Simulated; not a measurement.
# A vacancy of N at several sites of random wurtzite alloy of AlN and GaN (72 atoms): runs compared

At which site of random wurtzite alloy of AlN and GaN (72 atoms) does a vacancy of N cost least, and what about the site decides it?

Computed with an electronic-structure code: Kohn-Sham DFT, PBE, PAW (set soft_2), plane waves.

### Step 1. The cell as built

The cell holds 72 atoms: 18 Ga, 36 N and 18 Al. Cell: a = 9.451 Å, b = 9.452 Å, c = 10.167 Å, α = 90.0°, β = 90.0°, γ = 120.0°. It derives from AlN (wurtzite) and GaN, repeated 3×3×2. Wurtzite AlN, 3 x 3 x 2 conventional cells, 18 of 36 Al sites given to Ga at random (x = 0.500), lattice by Vegard's rule (a = 3.151 Å, c = 5.083 Å); not relaxed, displaced by a Gaussian of 0.02 Å.

What the set-up can't give: Sampling is at Γ alone, for a cell whose shortest periodic width is 8 Å.

### Step 2. The reference run

The reference is a single point at the end of the relaxation.

Every defect cell starts from the geometry of this run and is relaxed in the fixed cell.

Its input, with most atom lines left out:

```yaml
crystal:
  lattice:
    - [9.4515, 0.0, 0.0]
    - [-4.72575, 8.18524, 0.0]
    - [0.0, 0.0, 10.167]
  atoms:
    - { symbol: Ga, position: [0.00258, 0.00256, 0.00022] }
    - { symbol: "N", position: [0.11478, 0.22908, 0.06098] }
    - { symbol: Al, position: [0.11357, 0.22455, 0.2479] }
    - { symbol: "N", position: [0.00668, 0.00457, 0.30505] }
    - { symbol: Ga, position: [0.00108, 0.00206, 0.49798] }
    - { symbol: "N", position: [0.11191, 0.22351, 0.56697] }
    - { symbol: Al, position: [0.11389, 0.22615, 0.7533] }
    [... atom lines 8 to 72 left out ...]
kpoints:
  mp_grid: { grid: [1, 1, 1] }
hamiltonian:
  xc: pbe
scf:
  occupations: { method: fermi_dirac, width: 0.025 }
output:
  forces: true
  stress: true
  populations: true
  dos:
    method: { smearing: { sigma: 0.1 } }
    de: 0.1
    projected: { site_lists: { Al: [Al], Ga: [Ga], "N": ["N"] } }
  eigenvalues: true
  write_density: true
  write_potential: true
  volumetric_format: npy
  elf: true
```

* free energy per atom: -1272.9730 eV/atom
* r.m.s. force component: 0.01501 eV/Å
* pressure: 4.879 GPa

Filled and empty levels are parted by 2.93 eV at Γ alone; the mesh holds the band edges only if they fold onto it, so the gap at this level can be narrower or closed, while semilocal functionals tend to narrow gaps against experiment.

### Step 3. The runs

Each row is one run, on 4 threads of Arm Neoverse V1, shared host. The free energy is the program's total, comparable only between runs with the same functional, potentials and atoms.

| run | atoms | outcome | ionic steps, all passes | free energy (eV) | time | host memory (GiB) |
| --- | --- | --- | --- | --- | --- | --- |
| Single point at the start | 72 | converged | - | -91652.420 | 9.4 s | 1.0 |
| Relaxation | 72 | converged | 4 | -91654.058 | 20 s | 1.1 |
| Single point at the relaxed geometry | 72 | converged | - | -91654.058 | 11 s | 1.1 |
| Vacancy of N, site N28 | 71 | converged | 7 | -91265.600 | 2 min | 1.6 |
| Vacancy of N, site N54 | 71 | converged | 6 | -91267.218 | 99 s | 1.6 |
| Vacancy of N, site N20 | 71 | converged | 5 | -91265.458 | 90 s | 1.6 |
| Vacancy of N, site N16 | 71 | converged | 7 | -91265.608 | 2.3 min | 1.6 |
| Vacancy of N, site N70 | 71 | converged | 5 | -91266.881 | 79 s | 1.6 |
| Vacancy of N, site N42 | 71 | converged | 9 | -91266.147 | 2.4 min | 1.6 |

In some runs the program notes that starting moments were not kept.

The surroundings of site N54, the cheapest one, after relaxation: 10 atoms, nearest first, with positions taken from that point. Atoms keep their numbers of the cell before the removal, where the removed atom was number 54.

| atom | x | y | z | distance (Å) | bonds |
| --- | --- | --- | --- | --- | --- |
| Ga13 | 1.49 | 0.85 | -0.59 | 1.82 | 3 |
| Ga61 | -1.50 | 0.84 | -0.59 | 1.82 | 3 |
| Ga53 | -0.01 | -1.76 | -0.69 | 1.89 | 3 |
| Ga55 | 0.01 | 0.11 | 1.93 | 1.94 | 3 |
| N56 | 0.00 | -1.78 | 2.51 | 3.08 | 4 |
| N6 | 3.12 | -0.01 | 0.07 | 3.12 | 4 |
| N30 | -3.12 | -0.02 | 0.08 | 3.12 | 4 |
| N62 | -1.60 | 2.72 | 0.03 | 3.15 | 4 |
| N12 | 1.61 | 0.91 | -2.56 | 3.16 | 4 |
| N14 | 1.60 | 2.72 | 0.03 | 3.16 | 4 |

The column of bonds counts only the pairs N-Al within 2.33 Å, N-Ga within 2.38 Å; other neighbours, such as metal atoms beside each other in a compound, aren't counted, and periodic images can show an atom twice.

### Step 4. The sites compared

All these cells hold the same atoms, so their energies can be compared with no chemical potential.

| site | neighbours | mean distance (Å) | atoms within 6 Å | energy over the best site (eV) | before relaxation (eV) | gain on relaxing (eV) | moment (μB) |
| --- | --- | --- | --- | --- | --- | --- | --- |
| N54 | Ga4 | 1.94 | 89 | 0.00 | 0.00 | 0.26 | 1.0 |
| N70 | AlGa3 | 1.93 | 84 | 0.34 | 0.31 | 0.23 | 1.0 |
| N42 | Al2Ga2 | 1.92 | 86 | 1.07 | 1.03 | 0.22 | 1.0 |
| N16 | Al3Ga | 1.91 | 84 | 1.61 | 1.51 | 0.16 | 0.0 |
| N28 | Al3Ga | 1.92 | 85 | 1.62 | 1.51 | 0.15 | 1.0 |
| N20 | Al3Ga | 1.92 | 86 | 1.76 | 1.64 | 0.14 | 1.0 |

Neighbours are those of the relaxed host within 2.33 Å (N-Al), 2.38 Å (N-Ga); other pairs aren't counted.

### Step 5. Outcome

The cheapest site is N54 (4 neighbours, Ga4); the dearest, N20 (4 neighbours, Al3Ga), costs 1.8 eV more. The make-up of the first shell tracks the energy: each Ga neighbour changes it by about -0.58 eV, over 4 kinds of shell. Sites with the same first shell differ by up to 0.15 eV, from their geometry, farther neighbours or both. Relaxation gains 0.14 to 0.26 eV and leaves the best site the same.

**Limits.** Defects are neutral and interact with their images. The reference ran with fermi-dirac smearing of 0.025 eV, but 6 of the 6 defect cells with fermi-dirac smearing of 0.025 eV, spin polarised. In the spin-polarised runs the search for a state of lower energy was switched off. Only 6 of the 36 N sites were tried; unless symmetry makes the others alike to these, a cheaper one may exist. A local or semilocal functional tends to spread out the unpaired spin of such defects. Sites that ended on different moments differ in electronic state too. The host structure and its lattice constant were typed by rule, without a check against the phase diagram. The pressure of 4.9 GPa says that the cell would expand at this level of theory.

The DFT runs together took 12 min of wall time.

[Logs are printed without paths, hosts, clocks, repeated set-up lines and the standing remarks that a program may print on its own settings, such as how far it seeks lower states.]

[Hosts, paths, dates, database ids (printed as entryN), source tags and the programs' standing remarks are cut or masked in the printed files.]
